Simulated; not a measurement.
# Fe(100) / 4.0 Å vacuum / Pt(100) under bias, part 2 of 2

How does Fe(100) / 4.0 Å vacuum / Pt(100) conduct as the bias rises, and where does the voltage fall?

unnamed code; plane-wave DFT, PBE, PAW files, collinear spin; density and current solved under bias between two reservoirs (Landauer), atoms on ideal sites; PAW set soft_1.

So far: Set-up; Under bias.

### 2. Under bias (continued)

Open channels of the leads at 0 V, zone mean against energy, zero at the Fermi level:

```
energy (eV)  channels left up  channels_left down  channels right up  channels_right down
     -0.288              2.17                1.30               2.66                 2.66
     -0.252              2.28                1.07               2.65                 2.65
     -0.216              2.17                1.03               2.55                 2.55
     -0.180              2.19                1.01               2.57                 2.57
     -0.144              2.21                1.03               2.35                 2.35
     -0.108              2.01               0.969               2.34                 2.34
     -0.072              1.99               0.949               2.23                 2.23
     -0.036              1.99               0.949               2.07                 2.07
      0.000              1.97               0.990               1.93                 1.93
      0.036              2.01               0.949               1.85                 1.85
      0.072              1.79               0.949               1.88                 1.80
      0.108              1.59               0.806               1.78                 1.78
      0.144              1.34               0.806               1.60                 1.60
      0.180              1.18               0.806               1.58                 1.58
      0.216              1.24               0.847               1.54                 1.54
      0.252              1.18               0.867               1.58                 1.58
      0.288              1.14               0.888               1.60                 1.60
```

The Hartree potential energy less that at 0 V, planar mean by z:

```
z (Å)  0.8 V (eV)  -0.8 V (eV)  1.6 V (eV)  -1.6 V (eV)
    0     0.00823       -0.008      0.0168     -0.00236
    5       0.370       -0.369       0.741       -0.721
   10       0.404       -0.404       0.808       -0.793
   15       0.391       -0.393       0.787       -0.768
   20       0.373       -0.387       0.738       -0.743
   25       0.353       -0.368       0.690       -0.722
   30       0.345       -0.215       0.730       -0.470
   35      -0.361        0.333      -0.729        0.582
   40      -0.374        0.354      -0.752        0.677
   45      -0.384        0.374      -0.771        0.754
   50      -0.389        0.387      -0.780        0.788
   55      -0.394        0.393      -0.789        0.801
   60      -0.212        0.210      -0.424        0.434
```

Spin density in the ca plane at fractional y = 0.000, with atoms of Fe and Pt within 0.2 Å of it.

Values in e/Å³, 5 rows by 16 columns, each cell a mean:
```
1.7 0.1 0.2 1.7 0.0 0.5 1.9 0.1 0.0 0.0 0.0 0.0 0.0 0.0 0.0 0.0
0.1 0.0 0.0 0.1 0.0 0.0 0.1 0.0 0.0 0.0 0.0 0.0 0.0 0.0 0.0 0.0
0.0 0.0 0.0 0.0 0.0 0.0 0.0 0.0 0.0 0.0 0.0 0.0 0.0 0.0 0.0 0.0
0.3 0.0 0.0 0.3 0.0 0.1 0.3 0.0 0.0 0.0 0.0 0.0 0.0 0.0 0.0 0.0
2.7 0.2 0.4 2.7 0.1 0.8 3.0 0.1 0.0 0.0 0.0 0.0 0.0 0.0 0.0 0.0
```
Columns run along c (16.0 Å, from fractional 0.38 to 0.63 of the cell), rows up along a (2.9 Å). Atoms in or near the plane, at fractional coordinates: Fe at (0.38, 0.00), Fe at (0.43, 0.00), Fe at (0.48, 0.00), Pt at (0.54, 0.00), Pt at (0.60, 0.00).

Electrostatic potential energy in the ca plane at fractional y = 0.000, with atoms of Fe and Pt within 0.2 Å of it. With pseudopotentials it is smooth inside the atoms' cores, unlike the true potential.

Values in eV, 5 rows by 16 columns, each cell a mean:
```
-35   5   0 -34   9  -7 -32  12  18 -15 -43  11  15 -35 -27  16
  5  15  14   5  15  12   5  17  19  11   0  15  15   3   6  16
 15  16  16  15  16  16  15  18  19  17  14  16  15  14  15  15
 -9  12  11  -8  14   7  -7  16  19   3 -16  14  15 -10  -5  16
-41   1  -4 -40   7 -12 -38  11  18 -20 -48   9  14 -41 -33  16
```
Columns run along c (16.0 Å, from fractional 0.38 to 0.63 of the cell; values clipped at the 3rd and 97th percentile), rows up along a (2.9 Å). Atoms in or near the plane, at fractional coordinates: Fe at (0.38, 0.00), Fe at (0.43, 0.00), Fe at (0.48, 0.00), Pt at (0.54, 0.00), Pt at (0.60, 0.00).

Valence density in the ca plane at fractional y = 0.000, with atoms of Fe and Pt within 0.2 Å of it. It is the smooth field of the valence electrons, not physical close to the nuclei.

Values in e/Å³, 5 rows by 16 columns, each cell a mean:
```
10  1  1 10  0  2  9  0  0  3  6  0  0  5  4  0
 1  0  0  1  0  0  0  0  0  0  1  0  0  1  1  0
 0  0  0  0  0  0  0  0  0  0  0  0  0  0  0  0
 2  0  0  2  0  1  1  0  0  1  2  0  0  2  1  0
17  1  2 16  1  4 15  0  0  3  8  1  0  7  5  0
```
Columns run along c (16.0 Å, from fractional 0.38 to 0.63 of the cell), rows up along a (2.9 Å). Atoms in or near the plane, at fractional coordinates: Fe at (0.38, 0.00), Fe at (0.43, 0.00), Fe at (0.48, 0.00), Pt at (0.54, 0.00), Pt at (0.60, 0.00).

The biased cycles converged, and the potential of a lead differs from one period to the next by at most 82 meV, more than the few hundredths of an eV wanted.

By hand: at 1.6 V the transmission averages 0.156 per spin between −V/2 and V/2, so I ≈ G0 T V = 7.748×10⁻⁵ S × 0.156 × 1.6 V = 1.9e-5 A, against 1.9e-5 A from the program's sum.

### 3. Slope of the curve

This step: plane-wave DFT, PBE, PAW files, collinear spin; density and current solved under bias between two reservoirs (Landauer), differences of the sweep; PAW set soft_1.

Table of dI/dV by differences by bias:

```
bias (V)  dI/dV by differences (G0 a cell)
  -1.200                             0.277
  -0.400                             0.184
   0.400                             0.174
   1.200                             0.137
```

Rectification, by row:

```
|V| (V)  I(+V) / |I(-V)|
    0.8           0.9455
    1.6           0.6738
```

### 4. Summary of results

| Item | Value |
| --- | --- |
| conductance at 0 V | 1.5e14 S/m² |
| current density at -1.6 V | -3.48e14 A/m² |
| current density at -0.8 V | -1.39e14 A/m² |
| current density at 0.8 V | 1.31e14 A/m² |
| current density at 1.6 V | 2.35e14 A/m² |
| voltage drop at 1.6 V | 1.47 V |

The junction passes 2.3e14 A/m² at 1.6 V and has a conductance of 1.5e14 S/m² at 0 V. With 0.16 G0 per surface cell the junction lies between tunnelling and contact. 92.2 % of the bias falls between the cuts in the two leads at 1.6 V, the rest at the reservoirs. From 0.8 to 1.6 V in size, I/V changes by a factor of 0.89 on the positive branch (near linear) and 1.3 on the negative one (superlinear). At ±1.6 V the current is 1.5 times larger when the upper lead has the higher Fermi level, and the half mesh gives the same sense (1.4). The leads' potential fails to repeat by up to 82 meV, more than the few hundredths of an eV wanted. On every other k-point the current differs by up to 9.4 % (at -0.8 V), a sign, though no proof, that the mesh serves. Spin-orbit coupling is left out, which matters for Pt. One magnetic start was tried, and the two spins conduct in parallel without mixing. Pt(100) is stretched by 3.4 % in plane to fit Fe(100), at its own atomic volume.

Measured cost of a run of the study that this comes from (SCF and current under bias, PBE, spin-polarised, Fe17Pt13, 30 atoms, k-mesh 7×7×1, cutoff 420 eV): 2 h on 4 threads of Arm Neoverse V1, shared host.

[Logs are printed without paths, hosts, clocks, repeated set-up lines and the standing remarks that a program may print on its own settings, such as how far it seeks lower states.]

[Hosts, paths, dates, database ids (printed as entryN), source tags and the programs' standing remarks are cut or masked in the printed files.]
